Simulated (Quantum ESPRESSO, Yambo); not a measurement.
# Quasiparticle gap of SnS2 (1T monolayer) in Yambo, part 2 of 2

Wanted: ground state, empty states, screening and self-energy for SnS2 (1T monolayer).

Quantum ESPRESSO 7.5 and Yambo 5.3.0; PBE and many-body steps on it, plane waves. Known limits of the many-body steps: not at the basis limit; exchange with frozen shells missing; no spin-orbit coupling.

So far. Step 3 (Bands along the symmetry lines): The gap is 1.556 eV, −0.064 eV from the run before at this level. Step 4 (Empty states on the mesh, 6×6×1 mesh, 96 bands): On this mesh the gap is 1.555 eV.

### 5. Conversion and set-up

This step: Yambo 5.3.0; conversion and set-up on PBE, plane waves, norm-conserving pseudopotentials.

The states are converted to the many-body program's format and the q mesh is built.

Command:

```console
> (cd o/x.save; p2y > p2y.log; mv SAVE ../..); yambo > setup.log
```

Log:

```text
 Yambo, version 5.3.0

 [02] CORE Variables Setup
 =========================

  [02.01] Unit cells
  ==================

  Cell kind             :  HCP
  Atoms in the cell     :  Sn  S
  number of Sn atoms    :  1
  number of S  atoms    :  2

  List of atomic masses
  Mass of Sn    :  118.7100
  Mass of S     :  32.06000

  List of atomic coordinates    : [cc]
  Sn1       :   0.00000   0.00000  14.17295  order 1
  S1       : -0.16110E-09   4.0423       16.970      order 2
  S2       :   3.50073   2.02115  11.37565  order 3

  Alat factors          :   7.00147   6.06345  28.34589 [a.u.]
  Direct lattice volume :   1203.37    [a.u.]
  Direct lattice vectors:  A[ 1 ]  A[ 2 ]  A[ 3 ]
   A[ 1 ]:   1.0000     -0.62332E-10   0.0000      [iru]
    7.0015     -0.37795E-09   0.0000      [cc]
   A[ 2 ]: -0.500000  1.000000  0.000000  [iru]
  -3.500733  6.063447  0.000000  [cc]
   A[ 3 ]:  0.000000  0.000000  1.000000  [iru]
    0.00000   0.00000  28.34589  [cc]

  Recip. lattice volume :  0.206130 [a.u.]
  Recip. lattice vectors:  B[ 1 ]  B[ 2 ]  B[ 3 ]
   B[ 1 ]:  1.000000  0.500000  0.000000  [iku]
   0.897410  0.518120 -0.000000  [cc]
   B[ 2 ]:  0.62332E-10   1.0000       0.0000      [iku]
   0.55937E-10   1.0362      -0.0000      [cc]
   B[ 3 ]:  0.000000  0.000000  1.000000  [iku]
  -0.000000 -0.000000  0.221661  [cc]

  [02.02] Symmetries
  ==================

  Inversion symmetry    : yes
  Spatial inversion     : yes
  Inversion index       :   7
  K-space Time-reversal : no
  Magnetic symmetries   : no
  Group table correct   : yes
  Symmetries units      :  [cc]

   [S  1]:   1.0000      0.34850E-26   0.0000     -0.10928E-15   1.0000       0.0000       0.0000       0.0000       1.0000
   [S  2]:   1.0000     -0.10796E-09   0.0000     -0.93498E-10  -1.0000       0.0000       0.0000       0.0000      -1.0000
   [S  3]: -0.500000  0.866025  0.000000 -0.866025 -0.500000  0.000000  0.000000  0.000000  1.000000
[...]
[S 11]:  0.500000  0.866025  0.000000  0.866025 -0.500000  0.000000  0.000000  0.000000  1.000000
   [S 12]:  0.500000 -0.866025  0.000000 -0.866025 -0.500000  0.000000  0.000000  0.000000  1.000000

  [02.03] Reciprocal space
  ========================

  nG shells         :   3919
  nG charge         :   83179
  nG WFs            :  12783
  nC WFs            :  10455
  G-vecs. in first 80 shells:  [ Number ]
     1    3    5    7    9   15   27   29   41
    53   55   67   79   81   93   95  101  113
   125  137  149  151  163  175  181  193  205
[...]
787   811   823   835   847   871   873   885
  ...
  Shell energy in first 80 shells:  [ mHa ]
[...]
4583.28      4604.27      4642.68      4688.69      4815.10      4832.07      4856.64      4930.34      4962.05
    5053.17      5120.17      5148.32      5225.14      5330.55      5352.00      5446.24      5527.54      5685.21
[...]
K/Q-points units:
  rlu = crystal or reduced units; cc = cartesian coordinates; iku = interal k-units

  K [1]          [rlu]:  0.000000  0.000000  0.000000
         WF components:  10387
  K [2]          [rlu]:  0.37768E-26  0.16667       0.0000
         WF components:  10387
  K [3]          [rlu]:  0.75536E-26  0.33333       0.0000
         WF components:  10378
  K [4]          [rlu]:  0.52571E-26 -0.50000       0.0000
         WF components:  10420
  K [5]          [rlu]:  0.166667  0.166667  0.000000
         WF components:  10391
  K [6]          [rlu]:  0.166667  0.333333  0.000000
         WF components:  10418
  K [7]          [rlu]:  0.333333  0.333333  0.000000
         WF components:  10455

  [02.05] Energies & Occupations
  ==============================

  [X] === General ===
  [X] Electronic Temperature                        :  0.000000  0.000000 [eV K]
  [X] Bosonic    Temperature                        :  0.000000  0.000000 [eV K]
  [X] Finite Temperature mode                       : no
  [X] El. density                                   :  0.14580E+24 [cm-3]
  [X] Fermi Level                                   : -1.765328 [eV]

  [X] === Gaps and Widths ===
  [X] Conduction Band Min                           :  1.555296 [eV]
  [X] Valence Band Max                              :  0.000000 [eV]
  [X] Filled Bands                                  :  13
  [X] Empty Bands                                   :   14   96
  [X] Direct Gap                                    :  1.791881 [eV]
  [X] Direct Gap localized at k                     :   4
  [X] Indirect Gap                                  :  1.555296 [eV]
  [X] Indirect Gap between kpts                     :   2   4
  [X] Last valence band width                       :  0.561654 [eV]
  [X] 1st conduction band width                     :  1.274580 [eV]

  E @ K [1]:  [eV]
  -20.75898 -20.75898 -20.72374 -20.70143 -20.70143 -13.22933 -11.54301  -4.81017
[...]
occ @ K [1]
[...]
E @ K [2]:  [eV]
[...]
occ @ K [2]
[...]
E @ K [3]:  [eV]
[...]
occ @ K [3]
[...]
E @ K [4]:  [eV]
[...]
occ @ K [4]
[...]
E @ K [5]:  [eV]
[...]
occ @ K [5]
[...]
E @ K [6]:  [eV]
[...]
occ @ K [6]
[...]
E @ K [7]:  [eV]
[...]
occ @ K [7]
[...]
0.000000  0.000000  0.000000  0.000000  0.000000  0.000000  0.000000  0.000000
   0.000000  0.000000  0.000000  0.000000  0.000000  0.000000  0.000000  0.000000

 [03] Transferred momenta grid and indexing
 ==========================================

 IBZ Q-points                                      :   7
 BZ  Q-points                                      :   36

 K/Q-points units:
 rlu = crystal or reduced units; cc = cartesian coordinates; iku = interal k-units

 Q [1]          [rlu]:  0.000000  0.000000  0.000000
 Q [2]          [rlu]: -0.21031E-16  0.16667       0.0000
 Q [3]          [rlu]: -0.42063E-16  0.33333       0.0000
 Q [4]          [rlu]:  0.63094E-16 -0.50000       0.0000
 Q [5]          [rlu]:  0.166667  0.166667  0.000000
 Q [6]          [rlu]:  0.166667  0.333333  0.000000
 Q [7]          [rlu]:  0.333333  0.333333  0.000000

  [03.01] X indexes
  =================

   [03.01.01] Sigma indexes
   ========================

 [06] Game Over & Game summary
```

### 6. Screening and self-energy, 6×6×1 mesh, 96 bands, screening to 129.3 eV

G0W0 replaces the xc potential by the self-energy, built once from these orbitals. Only a window of levels is corrected, while the sums run over the empty bands that the input names.

This step: G0W0 on PBE, plane waves, norm-conserving pseudopotentials.

Input file gw1.in:

```
HF_and_locXC
gw0
dyson
ppa
em1d
rim_cut
rim_w
RandQpts= 3000000
RandGvec= 100 RL
CUTGeo= "slab z"
RandGvecW= 9 RL
EXXRLvcs= 64 Ry
VXCRLvcs= 256 Ry
Chimod= "HARTREE"
% BndsRnXp
 1 | 96 |
%
NGsBlkXp= 9.5 Ry
% LongDrXp
 1 | 1 | 0 |
%
% GbndRnge
 1 | 96 |
%
DysSolver= "n"
ExtendOut
PPAPntXp= 27.21138 eV
% QPkrange
 1 | 7 | 9 | 17 |
%
```

Command:

```console
> OMP_NUM_THREADS=1 mpirun -n 4 yambo -F gw1.in -J gw1 -C gw1 > gw1.log
```

Log:

```text
 Yambo, version 5.3.0

 [02] CORE Variables Setup
 =========================

  [... cell, symmetries and grids as in the set-up ...]

  [02.05] Energies & Occupations
  ==============================

  [X] === General ===
  [X] Electronic Temperature                        :  0.000000  0.000000 [eV K]
  [X] Bosonic    Temperature                        :  0.000000  0.000000 [eV K]
  [X] Finite Temperature mode                       : no
  [X] El. density                                   :  0.14580E+24 [cm-3]
  [X] Fermi Level                                   : -1.765328 [eV]

  [X] === Gaps and Widths ===
  [X] Conduction Band Min                           :  1.555296 [eV]
  [X] Valence Band Max                              :  0.000000 [eV]
  [X] Filled Bands                                  :  13
  [X] Empty Bands                                   :   14   96
  [X] Direct Gap                                    :  1.791881 [eV]
  [X] Direct Gap localized at k                     :   4
  [X] Indirect Gap                                  :  1.555296 [eV]
  [X] Indirect Gap between kpts                     :   2   4
  [X] Last valence band width                       :  0.561654 [eV]
  [X] 1st conduction band width                     :  1.274580 [eV]

 [03] Transferred momenta grid and indexing
 ==========================================

 IBZ Q-points                                      :   7
 BZ  Q-points                                      :   36

 K/Q-points units:
 rlu = crystal or reduced units; cc = cartesian coordinates; iku = interal k-units

 Q [1]          [rlu]:  0.000000  0.000000  0.000000
 Q [2]          [rlu]: -0.21031E-16  0.16667       0.0000
 Q [3]          [rlu]: -0.42063E-16  0.33333       0.0000
 Q [4]          [rlu]:  0.63094E-16 -0.50000       0.0000
 Q [5]          [rlu]:  0.166667  0.166667  0.000000
 Q [6]          [rlu]:  0.166667  0.333333  0.000000
 Q [7]          [rlu]:  0.333333  0.333333  0.000000

 [04] Coloumb potential Random Integration (RIM)
 ===============================================

 Performing RIM of v_slab

  [04.01] RIM initialization
  ==========================

  * Diagonal components only detected *

  8 x (sBL volume)        :  0.045807 [a.u.]
  sBZ random points       :  3000000
  Points outside the sBZ  :  24000829
  RL volume               :  0.206130 [a.u.]
  Integrated volume       :  0.206123 [a.u.]

  [04.02] RIM integrals
  =====================

  Gamma point sphere radius             :  0.040552 [a.u.]
  Points outside the sphere             :  2398884
  [Int_sBZ(q=0) 1/q^2]*(Vol_sBZ)^(-1/3) =:  7.515208
                                 should be <:  7.795600

  Summary of Coulomb integrals for non-metallic bands |Q|[au] RIM/Bare

  Q [1] 0.100000E-4 0.964032 * Q [2] 0.172707 1.010411
  Q [5] 0.299137 1.028083 * Q [3] 0.345413 1.025717
  Q [6] 0.456939 1.018228 * Q [4] 0.518120 1.014889
  Q [7] 0.598273 1.011400
  Non-periodic chartesian directions : none
  Optical renormalization            :  28.34589 [au]
  Polarizability dimension           : length

 [05] Coloumb potential CutOffslab
 =================================

 Cut directionsZ
 Slab Cutoff:Z
 Symmetry test passed : yes

 [06] Dipoles
 ============

  [06.01] Setup: observables and procedures
  =========================================

  [WARNING] [x,Vnl] slows the Dipoles computation. To neglect it rename the ns.kb_pp file

 [07] Dynamic Dielectric Matrix (PPA)
 ====================================

 [WR./gw1//ndb.pp]---------------------------------------------------------------
  Brillouin Zone Q/K grids (IBZ/BZ)                :    7   36    7   36
  RL vectors                                       :  12797 [WF]
  Coulomb cutoff potential                         : slab z
  Electronic Temperature                           :  0.000000 [K]
  Bosonic    Temperature                           :  0.000000 [K]
  PPA    diel. fun.  energies                      : Perdew, Burke & Ernzerhof(X)+Perdew, Burke & Ernzerhof(C)
  wavefunctions                                    : Perdew, Burke & Ernzerhof(X)+Perdew, Burke & Ernzerhof(C)
  Global Gauge                                     : length
  X matrix size                                    :   677
  X band range                                     :    1   96
  X e/h energy range                               : -1.000000 -1.000000 [eV]
  X Time ordering                                  : R
  X Hxc Kernel                                     : HARTREE
  X Drude frequency                                :  0.000000  0.000000
  X poles                                          :  100.0000 [o/o]
  RL vectors in the sum                            :  12797
  [r,Vnl] included                                 : yes
  Field direction                                  :  0.707107E-5  0.707107E-5   0.00000
  BZ energy Double Grid                            : no
  BZ energy DbGd points                            : 0
  BZ Q point size factor                           : -1.000000
  X Optical Averaged directions                    : none

 [08] Local Exchange-Correlation + Non-Local Fock
 ================================================

 [VXC] Plane waves :   83179
 [EXS] Plane waves :  10399

 QP @ state[ 1 ] K range:   1   7
 QP @ state[ 1 ] b range:   9  17

 [xc] Functional : Perdew, Burke & Ernzerhof(X)+Perdew, Burke & Ernzerhof(C)
 [xc] LIBXC used to calculate xc functional
  PP Number of Atomic Species                      :  2
  NLCC RL compoments                               :   83179
  PP Number of Atomic Species                      :  2
  NLCC RL compoments                               :   83179

 [xc] E_xc :  -12.74476 [Ha]
      E_xc :  -25.48952 [Ry]

  Local XC kind (lXC) : Perdew, Burke & Ernzerhof(X)+Perdew, Burke & Ernzerhof(C)
  Non-Local XC kind (nlXC) : Hartree-Fock

  Corrections @ K [1] :  [eV]
 <9|nlXC|9> = -15.54488 -0.25941E-16 <9|lXC|9> = -12.14954  0.18882E-15
 <10|nlXC|10> = -16.04860  0.50460E-17 <10|lXC|10> = -13.18814 -0.40935E-33
 <11|nlXC|11> = -16.04859  0.66647E-17 <11|lXC|11> = -13.18814  0.37763E-15
 <12|nlXC|12> = -15.72379 -0.14092E-17 <12|lXC|12> = -13.41674 -0.18882E-15
 <13|nlXC|13> = -15.72379 -0.95424E-17 <13|lXC|13> = -13.41674  0.35403E-16
 <14|nlXC|14> = -9.005569  0.42135E-18 <14|lXC|14> = -12.30817  0.11192E-26
 <15|nlXC|15> = -6.773494 -0.50980E-17 <15|lXC|15> = -10.52249  0.28323E-15
 <16|nlXC|16> = -7.395601 -0.16126E-17 <16|lXC|16> = -11.56018  0.23602E-16
 <17|nlXC|17> = -7.395592  0.23712E-17 <17|lXC|17> = -11.56018  0.37763E-15

  Corrections @ K [2] :  [eV]
 <9|nlXC|9> = -15.60727  0.38821E-17 <9|lXC|9> = -12.24310  0.35403E-16
[...]
Corrections @ K [3] :  [eV]
[...]
Corrections @ K [4] :  [eV]
[...]
Corrections @ K [5] :  [eV]
[...]
Corrections @ K [6] :  [eV]
[...]
Corrections @ K [7] :  [eV]
[...]
<13|nlXC|13> = -15.62855 -0.19058E-16 <13|lXC|13> = -12.65717  0.18882E-15
 <14|nlXC|14> = -9.111829 -0.20392E-17 <14|lXC|14> = -12.76558  0.28323E-15
 <15|nlXC|15> = -6.490203 -0.17384E-17 <15|lXC|15> = -10.87789 -0.14161E-15
 <16|nlXC|16> = -6.490207 -0.91755E-18 <16|lXC|16> = -10.87789 -0.18882E-15
 <17|nlXC|17> = -7.216369 -0.15061E-17 <17|lXC|17> = -12.19202 -0.94408E-16

  [08.01] Hartree-Fock occupations report
  =======================================

  [Hartree-Fock] === General ===
  [Hartree-Fock] Electronic Temperature             :  0.000000  0.000000 [eV K]
  [Hartree-Fock] Bosonic    Temperature             :  0.000000  0.000000 [eV K]
  [Hartree-Fock] Finite Temperature mode            : no
  [Hartree-Fock] El. density                        :  0.14580E+24 [cm-3]
  [Hartree-Fock] Fermi Level                        : -1.765328 [eV]

  [Hartree-Fock] === Gaps and Widths ===
  [Hartree-Fock] Conduction Band Min                :  4.792533 [eV]
  [Hartree-Fock] Valence Band Max                   : -2.378353 [eV]
  [Hartree-Fock] Filled Bands                       :  13
  [Hartree-Fock] Empty Bands                        :   14   96
  [Hartree-Fock] Direct Gap                         :  7.533160 [eV]
  [Hartree-Fock] Direct Gap localized at k          :   4
  [Hartree-Fock] Indirect Gap                       :  7.170886 [eV]
  [Hartree-Fock] Indirect Gap between kpts          :   2   4
  [Hartree-Fock] Last valence band width            :  1.154683 [eV]
  [Hartree-Fock] 1st conduction band width          :  1.640693 [eV]

 [09] Dyson equation: Newton solver
 ==================================

  [09.01] RIM-W interpolation
  ===========================

  [WARNING] RIM-W works only for 2D semiconductors with slab cutoff
  Found compatible q grid: 2D
  q_min[ 1 ]:  0.16667      0.18708E-11   0.0000     [rlu]
   0.166667  0.083333  0.000000 [iku]
  q_min[ 2 ]:  0.21031E-16  0.16667       0.0000     [rlu]
   0.10389E-10  0.16667       0.0000     [iku]
  G-vectors :   9
  G-vectors loaded:   63
  Number of interpolated frequencies:  2

  Evaluating coefficients q = 0
  Evaluating coefficients q = 0

  [09.02] RIM-W integrals
  =======================

  8 x (sBL volume)        :  0.045807 [a.u.]
  sBZ random points       :  3000000
  Points outside the sBZ  :  24000829
  RL volume               :  0.206130 [a.u.]
  Integrated volume       :  0.206123 [a.u.]

  [09.03] RIM integrals
  =====================

  Comparison between head Wc = W - v averages: < Wc > [au] RIM-W/RIM

   < -Wc [Q = 1] > 0.287702E-1 0.270837E-4 * < -Wc [Q = 2] > 0.005048 0.004870
   < -Wc [Q = 3] > 0.959565E-3 0.941868E-3 * < -Wc [Q = 4] > 0.331618E-3 0.327981E-3
   < -Wc [Q = 5] > 0.001388 0.001359 * < -Wc [Q = 6] > 0.470298E-3 0.465548E-3
   < -Wc [Q = 7] > 0.229014E-3 0.227832E-3

  Comparison between head Wc = W - v averages: < Wc > [au] RIM-W/RIM

   < -Wc [G = 1,G`=0] > 0.287702E-1 0.270837E-4 * < -Wc [G = 2,G`=0] >-0.001886 0.000000
   < -Wc [G = 3,G`=0] >-0.001885 0.000000 * < -Wc [G = 4,G`=0] > 0.755256E-5  0.00000
   < -Wc [G = 5,G`=0] > 0.753561E-5  0.00000 * < -Wc [G = 6,G`=0] > 0.135883E-3  0.00000
   < -Wc [G = 7,G`=0] > 0.135902E-3  0.00000 * < -Wc [G = 8,G`=0] >-0.291261E-4  0.00000
   < -Wc [G = 9,G`=0] >-0.291274E-4  0.00000

 [10] G0W0 (W PPA)
 =================

 [  GW  ] Bands range     :    1   96
 [GW/PPA] G damping       :  0.100000 [eV]

 QP @ state[ 1 ] K range:   1   7
 QP @ state[ 1 ] b range:   9  17

  Sc/G bands                                       :    1   96
  Sc/G damping                                     :  0.100000 ev
  Sc bands terminator                              : no
  Sx RL components                                 :  10399

  QP @ state[ 1 ] K range                          :   1   7
  QP @ state[ 1 ] b range                          :   9  17
  GF energies kind                                 : Perdew, Burke & Ernzerhof(X)+Perdew, Burke & Ernzerhof(C)
  GF WF`s kind                                     : Perdew, Burke & Ernzerhof(X)+Perdew, Burke & Ernzerhof(C)
  Xs energies kind                                 : Perdew, Burke & Ernzerhof(X)+Perdew, Burke & Ernzerhof(C)
  Xs WF`s kind                                     : Perdew, Burke & Ernzerhof(X)+Perdew, Burke & Ernzerhof(C)

 [14] Game Over & Game summary
```

This step gave:

```
G0W0 gap on the mesh                         : 2.873 eV
starting gap on the mesh                     : 1.555 eV
k of the valence top                         : 0, 0.1667, 0
k of the conduction bottom                   : 0, -0.5, 0
least direct G0W0 gap on the computed points : 3.138 eV
Z at the valence top                         : 0.7549
Z at the conduction bottom                   : 0.7814
```

The gap on the mesh goes from 1.56 eV to 2.87 eV, a correction of +1.32 eV. The start differs from the 1.62 eV found before because the two sample other k points.

Limits: finite bands, cutoff and mesh; exchange with frozen shells missing; no spin-orbit coupling. v1 is the top filled band, c1 the lowest empty one. The levels before and after the correction (eV, zero at the valence-band top of each column):

```csv
,conduction bottom,valence top
Kohn-Sham,1.56,0.00
G0W0,2.87,0.00
```

```csv
,level,energy (eV)
Kohn-Sham,(0 0.167 0) v3,-1.019
Kohn-Sham,(0 0.167 0) v2,-0.611
Kohn-Sham,(0 0.167 0) v1,0.000
Kohn-Sham,(0 0.167 0) c1,2.830
Kohn-Sham,(0 0.167 0) c2,4.631
Kohn-Sham,(0 0.167 0) c3,5.605
Kohn-Sham,(0 -0.5 0) v3,-1.903
Kohn-Sham,(0 -0.5 0) v2,-0.432
Kohn-Sham,(0 -0.5 0) v1,-0.237
Kohn-Sham,(0 -0.5 0) c1,1.555
Kohn-Sham,(0 -0.5 0) c2,4.801
Kohn-Sham,(0 -0.5 0) c3,6.410
G0W0,(0 0.167 0) v3,-1.175
G0W0,(0 0.167 0) v2,-0.930
G0W0,(0 0.167 0) v1,0.000
G0W0,(0 0.167 0) c1,4.231
G0W0,(0 0.167 0) c2,5.760
G0W0,(0 0.167 0) c3,6.805
G0W0,(0 -0.5 0) v3,-2.272
G0W0,(0 -0.5 0) v2,-0.613
G0W0,(0 -0.5 0) v1,-0.265
G0W0,(0 -0.5 0) c1,2.873
G0W0,(0 -0.5 0) c2,5.984
G0W0,(0 -0.5 0) c3,7.902
```

### 7. Where the time went

Times are wall times on the hardware named with each run, good to a factor of about two.

```csv
step,time,memory (GiB)
ground state,11 s,0.44
bands along the symmetry lines,7.8 s,0.33
empty states on the mesh,17 s,0.62
```

### 8. Results

| Property | Result |
| --- | --- |
| PBE gap | 1.56 eV, indirect |
| G0W0 gap on the mesh | 2.87 eV |
| GW settings | 6×6×1 mesh, 96 bands, screening to 129.3 eV, Godby-Needs plasmon pole |
| known limits | not at the basis limit; exchange with frozen shells missing; no spin-orbit coupling |

What this shows: G0W0 moves the gap on the mesh from 1.56 eV to 2.87 eV (+1.32 eV), with Z of 0.75 and 0.78 at the edges. The dearest step here is «screening and self-energy». Bands and cutoff are finite, so the gap is not at the basis limit. The miss can reach some tenths of an eV and take either sign; the mesh is an error of its own. The norm-conserving file of at least one element keeps a d shell over frozen s and p shells of the same row. Exchange with those shells is missing from the self-energy, an error of 0.3 to 0.9 eV in cases checked, whose sign depends on which edge lies on those atoms. The many-body steps are scalar-relativistic: spin-orbit coupling is not in them.

[Paths, hosts, dates, memory and timing lines, banners, echoed tables and standing remarks are left out of the program output.]

[Logs are printed without paths, hosts, clocks, repeated set-up lines and the standing remarks that a program may print on its own settings, such as how far it seeks lower states.]

[Runs of the session that timed out or met a known fault of the program may be left out.]

[Hosts, paths, dates, database ids (printed as entryN), source tags and the programs' standing remarks are cut or masked in the printed files.]
